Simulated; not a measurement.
## Simulated STM of 1T-GeBr2, 2 layers, AB

What would an STM show on 1T-GeBr2, 2 layers, AB at several biases?

Method: plane-wave DFT, PBE-D4, built-in PAW, in the first sound run; inputs show where later runs differ.

### Step 1. Starting point

The cell holds 6 atoms: 4 Br and 2 Ge. Cell: a = 3.289 Å, b = 3.289 Å, c = 48.606 Å, α = 90.0°, β = 90.0°, γ = 120.0°. Vacuum lies along c.

### Step 2. Relaxing the slab

The starting cell is a guess, so the in-plane lattice and the atoms are relaxed first, with the slab cut off from its images along the normal.

input.yaml

```yaml
crystal:
  lattice:
    - [3.28874, 0.0, 0.0]
    - [-1.64437, 2.8481323864, 0.0]
    - [0.0, 0.0, 48.6061819294]
  atoms:
    - { symbol: Br, position: [0.6666666667, 0.3333333333, 0.4094129432] }
    - { symbol: Ge, position: [0.0, 0.0, 0.4382476598] }
    - { symbol: Br, position: [0.3333333333, 0.6666666667, 0.4670823764] }
    - { symbol: Br, position: [0.0, 0.0, 0.5329176236] }
    - { symbol: Ge, position: [0.3333333333, 0.6666666667, 0.5617523402] }
    - { symbol: Br, position: [0.6666666667, 0.3333333333, 0.5905870568] }
  periodic: [true, true, false]
kpoints:
  mp_grid: { grid: [10, 10, 1] }
hamiltonian:
  xc: pbe
  dispersion: d4
scf:
  occupations: { method: fermi_dirac, width: 0.05 }
  convergence: { dr2_threshold: 1.0e-09 }
relax:
  f_tol: 0.015
  max_steps: 90
  cell: {}
output:
  write_potential: true
  write_density: true
  volumetric_format: npy
```

On the command line:

```bash
$ dft run input.yaml --threads 4 --pin off --max-ram 12288MiB --backend cpu --events-out ev --progress --plain --runs-dir out
```

Numbers of over 12 decimals in the logs are rounded to 6 here.

The program printed:

```text
Warning: relax.cell: scf.convergence.dr2_threshold = 1e-9 eV is looser than the 1.69648484464e-10 eV advised for a relaxation that steers and ends on the stress (1e-10 eV for each atom of the cell: 6, times the square of relax.cell.stress_2d_tol = 0.05 N/m over 18.8 Å (the atoms' height at the walk's start and 5 Å past either face), 2.659e-2 GPa, over a crystal's default 0.05). What an SCF threshold leaves in a stress goes as its square root, and in the free energy as the threshold itself, and one threshold admits the most on a small cell: [figures from the program's tests cut] Set scf.convergence.dr2_threshold to 1.69648484464e-10 eV or tighter. [rest of the remark cut]
Engine: dft, aarch64-unknown-linux-gnu
Pseudopotentials: kind: paw
Pseudopotential: Br, paw, valence charge 7, recommended cutoff 420 eV (normal), Br.paw
Pseudopotential: Ge, paw, valence charge 14, recommended cutoff 420 eV (normal), Ge.paw
Functional definition: PBE
  parameter kappa = 0.804
  parameter beta = 0.066725
  exchange = pbe_x(kappa = kappa, mu = beta*pi^2/3)
  correlation = pbe_c(beta = beta)
Crystal: 6 atoms, lattice volume = 455.283 Å³
Basis set: ecut = 420 eV, 9067 PW (Γ), exchange–correlation on 48×48×720 points (8 copies of the dense FFT grid, shifted against one another)
Bands: 34, of which v1, the nominal top of the filled ones, is band 28 counted from 1 (27 counted from 0)
Symmetry: 12 space group operations
Space group: P-3m1 (ITA 164), of the structure as read, at distance tolerance 7.7e-5 Å
k-points: 14 of 100
Non-local potential: Br, projectors of the file, l = 0: 2, l = 1: 2, l = 2: 2
Non-local potential: Ge, projectors of the file, l = 0: 2, l = 1: 2, l = 2: 3, l = 3: 1
PAW form: soft (Blöchl's): semilocal exchange-correlation on the pseudo side does not see the compensation charge
PAW one-centre angular grid: Br, 110 points (default); XC on 64 Gauss nodes
PAW one-centre angular grid: Ge, 590 points (default); XC on 64 Gauss nodes
Initial density: superposition of atomic densities (neutral atoms: chi_scale 0, normalization atom), corrected by the library's trained network
Initial wavefunctions: pseudopotential atomic-orbital guess
Functional: x = pbe(κ = 0.804, μ = 0.219515), c = pbe(β = 0.066725)
SCF iter   1: F=—  HF=-19718.937018 eV  |F-HF|=—  |Δ(HF+E_count)|=         —  Δρ=1.96e-3  dr2=3.17e-2  ethr=1.77e-3  ⟨swp⟩=18.2  Hψ=3938  notcnv=0
preconditioner: auto → Resta (q_TF=auto, 1.924 Å⁻¹)  ε∞=1.8  [insulator: Δε(μ)=0.951 eV  Ē_g=11.780 eV  σ=0.050 eV  W_gap=1.00  n_scr=28 (ndim 8)  ℏωp=10.3 eV  f_vac=0.740  D(μ)=0.00/eV (n_scr^D=0)  ε∞_Penn≈1.8  vacuum switching on, ρ_ref=1.0e-2 e/Å³]
SCF iter   2: F=—  HF=-19718.943218 eV  |F-HF|=—  |Δ(HF+E_count)|=   6.20e-3  Δρ=1.45e-3  dr2=5.42e-2  ethr=5.67e-5  ⟨swp⟩=4.1  Hψ=1332  notcnv=0  defer=11
SCF iter   3: F=—  HF=-19718.941927 eV  |F-HF|=—  |Δ(HF+E_count)|=   1.29e-3  Δρ=1.03e-3  dr2=3.31e-2  ethr=5.67e-5  ⟨swp⟩=4.0  Hψ=849  notcnv=0  defer=11
SCF iter   4: F=—  HF=-19718.940173 eV  |F-HF|=—  |Δ(HF+E_count)|=   1.75e-3  Δρ=4.60e-4  dr2=4.79e-3  ethr=5.67e-5  ⟨swp⟩=2.2  Hψ=557  notcnv=0  defer=11
SCF iter   5: F=—  HF=-19718.940112 eV  |F-HF|=—  |Δ(HF+E_count)|=   6.14e-5  Δρ=1.27e-4  dr2=2.59e-4  ethr=8.55e-6  ⟨swp⟩=2.8  Hψ=747  notcnv=0  defer=11
SCF iter   6: F=—  HF=-19718.940134 eV  |F-HF|=—  |Δ(HF+E_count)|=   2.25e-5  Δρ=4.83e-5  dr2=1.84e-5  ethr=4.63e-7  ⟨swp⟩=3.1  Hψ=1007  notcnv=0  defer=11
SCF iter   7: F=—  HF=-19718.940136 eV  |F-HF|=—  |Δ(HF+E_count)|=   2.03e-6  Δρ=3.04e-5  dr2=2.56e-6  ethr=3.28e-8  ⟨swp⟩=3.4  Hψ=972  notcnv=0  defer=11
SCF iter   8: F=—  HF=-19718.940053 eV  |F-HF|=—  |Δ(HF+E_count)|=   8.35e-5  Δρ=4.69e-6  dr2=3.28e-7  ethr=4.58e-9  ⟨swp⟩=2.8  Hψ=945  notcnv=0  defer=11
SCF iter   9: F=—  HF=-19718.940053 eV  |F-HF|=—  |Δ(HF+E_count)|=   5.42e-8  Δρ=2.33e-6  dr2=1.70e-8  ethr=5.85e-10  ⟨swp⟩=3.1  Hψ=974  notcnv=0  defer=11
SCF iter  10: F=-19718.940053 eV  HF=-19718.940053 eV  |F-HF|=8.55e-10  |Δ(HF+E_count)|=   7.80e-9  Δρ=4.16e-7  dr2=6.20e-10  ethr=1.79e-12  ⟨swp⟩=11.3  Hψ=4799  notcnv=0
SCF 1 converged in 10 iterations: F = -19718.940053 eV  dr2 = 6.20e-10
  greatest PAW one-centre occupation: 0.999 electrons in one spin orbital (limit 2), on the Ge atom at site 4 (counted from 0), in its partial waves of l = 2
relax step   1: F+E_penalty+E_count = -19718.94005284 eV  Δ(F+E_penalty+E_count) = +0.000e0 eV  max|allowed force component| = 5.818e0 eV/Å  Δτ_max = 0.0000 Å  P = +68.879 N/m  Ω = 455.283 Å³  fix = [c, alpha, beta]  reactions: c +0.000 N/m  (10 SCF iters, accepted)
Crystal: 6 atoms, lattice volume = 485.194 Å³
Basis set: ecut = 420 eV, 9547 PW (Γ), exchange–correlation on 48×48×720 points (8 copies of the dense FFT grid, shifted against one another)
Initial density: handed on by an earlier stage of this run
Initial wavefunctions: those handed on with the density
iter 1 solved again at ethr=6.54e-4 eV; its pass at ethr=3.10e-3 eV (dr2=3.66e-1 eV) is discarded
SCF iter   1: F=—  HF=-19724.144935 eV  |F-HF|=—  |Δ(HF+E_count)|=         —  Δρ=5.05e-3  dr2=3.66e-1  ethr=6.54e-4  ⟨swp⟩=2.1  Hψ=3649  notcnv=0
preconditioner: auto → Resta (q_TF=auto, 1.904 Å⁻¹)  ε∞=1.9  [insulator: Δε(μ)=1.685 eV  Ē_g=10.971 eV  σ=0.050 eV  W_gap=1.00  n_scr=28 (ndim 8)  ℏωp=10.1 eV  f_vac=0.732  D(μ)=0.00/eV (n_scr^D=0)  ε∞_Penn≈1.9  vacuum switching on, ρ_ref=8.7e-3 e/Å³]
SCF iter   2: F=—  HF=-19724.077415 eV  |F-HF|=—  |Δ(HF+E_count)|=   6.75e-2  Δρ=1.99e-3  dr2=5.11e-2  ethr=6.54e-4  ⟨swp⟩=3.4  Hψ=874  notcnv=0
SCF iter   3: F=—  HF=-19724.074607 eV  |F-HF|=—  |Δ(HF+E_count)|=   2.81e-3  Δρ=1.33e-3  dr2=2.76e-2  ethr=9.13e-5  ⟨swp⟩=2.5  Hψ=852  notcnv=0
SCF iter   4: F=—  HF=-19724.073644 eV  |F-HF|=—  |Δ(HF+E_count)|=   9.63e-4  Δρ=8.53e-4  dr2=1.11e-2  ethr=4.93e-5  ⟨swp⟩=2.6  Hψ=718  notcnv=0  defer=3
SCF iter   5: F=—  HF=-19724.073427 eV  |F-HF|=—  |Δ(HF+E_count)|=   2.18e-4  Δρ=4.43e-4  dr2=2.37e-3  ethr=1.98e-5  ⟨swp⟩=2.1  Hψ=702  notcnv=0  defer=3
SCF iter   6: F=—  HF=-19724.073349 eV  |F-HF|=—  |Δ(HF+E_count)|=   7.78e-5  Δρ=1.73e-4  dr2=2.43e-4  ethr=4.23e-6  ⟨swp⟩=2.2  Hψ=676  notcnv=0  defer=3
SCF iter   7: F=—  HF=-19724.073364 eV  |F-HF|=—  |Δ(HF+E_count)|=   1.49e-5  Δρ=7.79e-5  dr2=2.08e-5  ethr=4.34e-7  ⟨swp⟩=2.9  Hψ=905  notcnv=0  defer=3
SCF iter   8: F=—  HF=-19724.073349 eV  |F-HF|=—  |Δ(HF+E_count)|=   1.49e-5  Δρ=2.88e-5  dr2=2.82e-6  ethr=3.72e-8  ⟨swp⟩=2.7  Hψ=977  notcnv=0  defer=3
SCF iter   9: F=—  HF=-19724.073258 eV  |F-HF|=—  |Δ(HF+E_count)|=   9.09e-5  Δρ=5.61e-6  dr2=1.12e-7  ethr=5.03e-9  ⟨swp⟩=2.7  Hψ=939  notcnv=0  defer=3
[...]
relax step   9: F+E_penalty+E_count = -19727.47383538 eV  Δ(F+E_penalty+E_count) = -1.164e-1 eV  max|allowed force component| = 1.956e-3 eV/Å  Δτ_max = 0.0000 Å  P = +2.064 N/m  Ω = 633.681 Å³  fix = [c, alpha, beta]  reactions: c +0.000 N/m  stress off target by 2.06e0 N/m on what of the cell is left free  SCF on the basis re-selected at this cell (its energy is not comparable with the rows above)  (9 SCF iters)
relax step  10: F+E_penalty+E_count = -19727.51484845 eV  Δ(F+E_penalty+E_count) = -4.101e-2 eV  max|allowed force component| = 1.497e-2 eV/Å  Δτ_max = 0.0760 Å  P = +0.810 N/m  Ω = 656.973 Å³  energy of the carried Pulay correction = -6.667e-4 eV  fix = [c, alpha, beta]  reactions: c +0.000 N/m  (9 SCF iters, accepted)
relax step  11: F+E_penalty+E_count = -19727.52179076 eV  Δ(F+E_penalty+E_count) = -6.942e-3 eV  max|allowed force component| = 5.325e-3 eV/Å  Δτ_max = 0.0374 Å  P = -0.112 N/m  Ω = 675.639 Å³  energy of the carried Pulay correction = -1.396e-3 eV  fix = [c, alpha, beta]  reactions: c -0.000 N/m  (9 SCF iters, accepted)
relax step  12: F+E_penalty+E_count = -19727.52213784 eV  Δ(F+E_penalty+E_count) = -3.471e-4 eV  max|allowed force component| = 8.521e-4 eV/Å  Δτ_max = 0.0118 Å  P = -0.011 N/m  Ω = 673.613 Å³  energy of the carried Pulay correction = -1.307e-3 eV  fix = [c, alpha, beta]  reactions: c -0.000 N/m  (8 SCF iters, accepted)
iter 1 solved again at ethr=2.59e-7 eV; its pass at ethr=3.10e-3 eV (dr2=1.45e-4 eV) is discarded
SCF iter   1: F=—  HF=-19727.484970 eV  |F-HF|=—  |Δ(HF+E_count)|=         —  Δρ=4.55e-4  dr2=3.80e-5  ethr=2.59e-7  ⟨swp⟩=5.1  Hψ=4792  notcnv=0
preconditioner: auto → Resta (q_TF=auto, 1.802 Å⁻¹)  ε∞=1.9  [insulator: Δε(μ)=2.313 eV  Ē_g=9.107 eV  σ=0.050 eV  W_gap=1.00  n_scr=26 (ndim 8)  ℏωp=8.6 eV  f_vac=0.726  D(μ)=0.00/eV (n_scr^D=0)  ε∞_Penn≈1.9  vacuum switching on, ρ_ref=6.0e-3 e/Å³]
SCF iter   2: F=—  HF=-19727.511143 eV  |F-HF|=—  |Δ(HF+E_count)|=   2.62e-2  Δρ=2.28e-4  dr2=1.31e-5  ethr=6.78e-8  ⟨swp⟩=2.8  Hψ=803  notcnv=0
SCF iter   3: F=—  HF=-19727.520415 eV  |F-HF|=—  |Δ(HF+E_count)|=   9.27e-3  Δρ=9.24e-5  dr2=7.22e-6  ethr=2.34e-8  ⟨swp⟩=2.8  Hψ=817  notcnv=0
SCF iter   4: F=—  HF=-19727.522738 eV  |F-HF|=—  |Δ(HF+E_count)|=   2.32e-3  Δρ=2.29e-5  dr2=6.33e-6  ethr=1.29e-8  ⟨swp⟩=2.1  Hψ=653  notcnv=0
SCF iter   5: F=—  HF=-19727.522897 eV  |F-HF|=—  |Δ(HF+E_count)|=   1.59e-4  Δρ=9.05e-6  dr2=3.35e-7  ethr=1.13e-8  ⟨swp⟩=1.5  Hψ=522  notcnv=0
SCF iter   6: F=—  HF=-19727.522976 eV  |F-HF|=—  |Δ(HF+E_count)|=   7.95e-5  Δρ=2.12e-6  dr2=8.00e-9  ethr=5.99e-10  ⟨swp⟩=2.4  Hψ=715  notcnv=0
SCF iter   7: F=—  HF=-19727.522983 eV  |F-HF|=—  |Δ(HF+E_count)|=   6.21e-6  Δρ=5.14e-7  dr2=3.44e-9  ethr=1.43e-11  ⟨swp⟩=3.4  Hψ=1002  notcnv=0
SCF iter   8: F=-19727.522983 eV  HF=-19727.522983 eV  |F-HF|=2.18e-8  |Δ(HF+E_count)|=   6.18e-7  Δρ=1.16e-7  dr2=3.21e-10  ethr=1.79e-12  ⟨swp⟩=9.5  Hψ=3738  notcnv=0
WARN: dispersion: an atom stands within reach of a switch of its C6 between two reference coordination numbers of its element: through that C6 alone, e_disp changes by 0.025 eV or more while the distances to its neighbours run over a stretch of 0.05 Å that contains this geometry (sites counted from 0 in the run's list of atoms or, in a supercell that it derives, in that cell's: here a list of 6) — site 1 (Ge): coordination number 3.568 (about 3.25 to 3.88 with every neighbour 0.05 Å farther or nearer), switch near 3.251 between the references 3.718 (weight 0.97) and 2.784 (weight 0.03), e_disp changing by some 0.03 eV; [rest of the remark cut]
SCF 13 converged in 8 iterations: F = -19727.522983 eV  dr2 = 3.21e-10
relax step  13: F+E_penalty+E_count = -19727.52298334 eV  Δ(F+E_penalty+E_count) = -8.455e-4 eV  max|allowed force component| = 8.428e-4 eV/Å  Δτ_max = 0.0000 Å  P = -0.028 N/m  Ω = 673.613 Å³  fix = [c, alpha, beta]  reactions: c -0.000 N/m  stress off target by 2.80e-2 N/m on what of the cell is left free  SCF on the basis re-selected at this cell (its energy is not comparable with the rows above)  (8 SCF iters)
basis re-selected at this cell: Δ(F+E_penalty+E_count) = -8.455e-4 eV, ΔP = -0.017 N/m vs the last step (what re-selecting the basis moved, of the pressure what is left beyond the Pulay correction that the steps carried, after the strain that the cell walked since its last selection, with what the two solves' SCF thresholds leave and, on support functions, any second-order correction that the steps lacked; it is no m [...]
WARN: The input density's exchange-correlation potential varies sharply where the density is thin. Do not read a vacuum level from v_tot or v_xc, or from such a field of the output density. On a cell that repeats whose density bears no net charge and no dipole along the vacuum's axis use v_es (v_loc + v_h of the components); under efield.dipole_correction with no amplitude use v_es + v_field, which holds any external [...]
SCF converged after 8 iterations
Free energy (F): -19727.522983 eV
Harris-Foulkes:  -19727.522983 eV  (|F-HF|=2.18e-8)
Internal energy: -19727.522983 eV  (E = F + TS)
E sigma→0 (E₀):  -19727.522983 eV
Fermi energy:    -5.209804 eV
--- Per-component energies (eV) ---
  E_band       = -1028.849795
  E_kinetic    = 746.902389
  E_local      = -174222.061158  (includes V_loc(G=0)·N_el)
  E_nonlocal   = 1104.298485
  E_hartree    = 86261.873383
  E_xc         = -1205.526511
  E_vxc        = -538.046326  (∫ρ·V_xc dr)
  E_paw        = -13011.062210  (= ΣΔE_a)
  E_vpaw       = -643.687669  (= ΣTr[D̂ρ^β])
  E_aug_tail   = 0.000604  (compensation charges beyond the density's cutoff)
  E_ewald      = 80599.439895
  E_disp       = -1.387861  (pairwise vdW)
  E_smearing   = -0.000000  (= −TS)
  E_closure    = 0.000000  (closes the sum)
  Σ components = -19727.522983   (vs F -19727.522983, Δ=0.00e0)
--- Forces (eV/Å), atoms counted from 1 ---
  atom   1  Br     0.00000000    -0.00000000     0.00041832
  atom   2  Ge     0.00000000     0.00000000     0.00084277
  atom   3  Br    -0.00000000     0.00000000    -0.00041309
  atom   4  Br    -0.00000000    -0.00000000     0.00041309
  atom   5  Ge     0.00000000     0.00000000    -0.00084277
  atom   6  Br     0.00000000     0.00000000    -0.00041832
  max |Σ_I F_I| component: 1.08e-19 eV/Å
--- 2D stress c σ (N/m, compression-positive) ---
       -0.027954       0.000000       0.000000
        0.000000      -0.027954       0.000000
        0.000000       0.000000      -0.000000
  P = ½ c Tr σ = -0.0280 N/m
--- Band table (eV; the first three rows and the last of 14) ---
  k-point 0: bands = [... 24 lower, -7.7031, -7.7031, -7.1965, -6.6250, -4.1368, -4.0143, -2.9215, -2.9215, ... 2 higher]
  k-point 1: bands = [... 24 lower, -7.6962, -7.6313, -6.7666, -6.4874, -3.7839, -3.6954, -3.0331, -2.9088, ... 2 higher]
  k-point 2: bands = [... 24 lower, -7.7208, -7.6336, -6.5301, -6.4998, -3.5403, -3.3012, -2.6739, -2.5868, ... 2 higher]
  k-point 13: bands = [... 24 lower, -8.1111, -7.9945, -6.6601, -6.5505, -2.6160, -2.4392, -2.3564, -2.2285, ... 2 higher]
--- Relaxed structure (11 steps of the walk, 11 accepted, 2 SCFs on fresh bases) ---
  F+E_penalty+E_count = -19727.52298334 eV   max|allowed force component| = 8.428e-4 eV/Å   (the final SCF, on the basis selected at the relaxed cell)
  cell:  # Å, volume = 673.6130 Å³
    - [4.000315, 0, 0]
    - [-2.000157, 3.464374, 0]
    - [0, 0, 48.6061819294]
  atoms:
    - { symbol: Br, position: [0.666667, 0.333333, 0.400426] }
    - { symbol: Ge, position: [-2.367585069396232e-18, 0, 0.433919] }
    - { symbol: Br, position: [0.333333, 0.666667, 0.467365] }
    - { symbol: Br, position: [-1.546258322998365e-19, 0, 0.532635] }
    - { symbol: Ge, position: [0.333333, 0.666667, 0.566081] }
    - { symbol: Br, position: [0.666667, 0.333333, 0.599574] }
```

Elapsed: 53 s, on 4 threads of Arm Neoverse V2, shared host; peak memory 1.2 GiB.

The steps of the relaxation:

| step | energy less that of the first step (eV) | largest force component (eV/Å) | volume (Å³) |
| --- | --- | --- | --- |
| 1 | 0.0000 | 5.8183 | 455.28 |
| 2 | -5.1332 | 2.6883 | 485.19 |
| 3 | -7.3447 | 1.0442 | 531.93 |
| 4 | -8.1695 | 0.3643 | 580.97 |
| 5 | -8.4095 | 0.1440 | 627.42 |
| 6 | -8.4136 | 0.0413 | 637.18 |
| 7 | -8.4171 | 0.0130 | 633.82 |
| 8 | -8.4174 | 0.0019 | 633.68 |
| 9* | -8.5338 | 0.0020 | 633.68 |
| 10 | -8.5748 | 0.0150 | 656.97 |
| 11 | -8.5817 | 0.0053 | 675.64 |
| 12 | -8.5821 | 0.0009 | 673.61 |
| 13* | -8.5829 | 0.0008 | 673.61 |

Relaxation steps marked * repeat the geometry before them on a plane-wave basis chosen anew for their cell, so energy and pressure can jump there.

Forces are held to the 12 operations that the run works with; a distortion that breaks them can't arise in this run.

| cell as run | before | after | change |
| --- | --- | --- | --- |
| a (Å) | 3.289 | 4.000 | +21.6 % |
| b (Å) | 3.289 | 4.000 | +21.6 % |

The atoms that moved most (Å, along periodic axes as changes of fractional coordinates times the final cell, across vacuum about the mean position):

| atom | dx | dy | dz | length |
| --- | --- | --- | --- | --- |
| Br6 | 0.000 | 0.000 | 0.437 | 0.437 |
| Br1 | 0.000 | 0.000 | -0.437 | 0.437 |
| Ge2 | 0.000 | 0.000 | -0.210 | 0.210 |
| Ge5 | 0.000 | 0.000 | 0.210 | 0.210 |
| Br4 | 0.000 | 0.000 | -0.014 | 0.014 |
| Br3 | 0.000 | 0.000 | 0.014 | 0.014 |

The relaxed structure:

```xyz
6
Lattice="4.0003 0.0000 0.0000 -2.0002 3.4644 0.0000 0.0000 0.0000 48.6062" Properties=species:S:1:pos:R:3
Br    2.0002    1.1548   19.4632
Ge    0.0000    0.0000   21.0911
Br    0.0000    2.3096   22.7168
Br    0.0000    0.0000   25.8893
Ge    0.0000    2.3096   27.5150
Br    2.0002    1.1548   29.1430
```

This step gave:

* gap on the k-mesh: 2.312 eV

The lattice constant a goes from 3.289 to 4.000 Å.

(Continued in part 2 of 4.)

[Logs are printed without paths, hosts, clocks, repeated set-up lines and the standing remarks that a program may print on its own settings, such as how far it seeks lower states.]

[Hosts, paths, dates, database ids (printed as entryN), source tags and the programs' standing remarks are cut or masked in the printed files.]
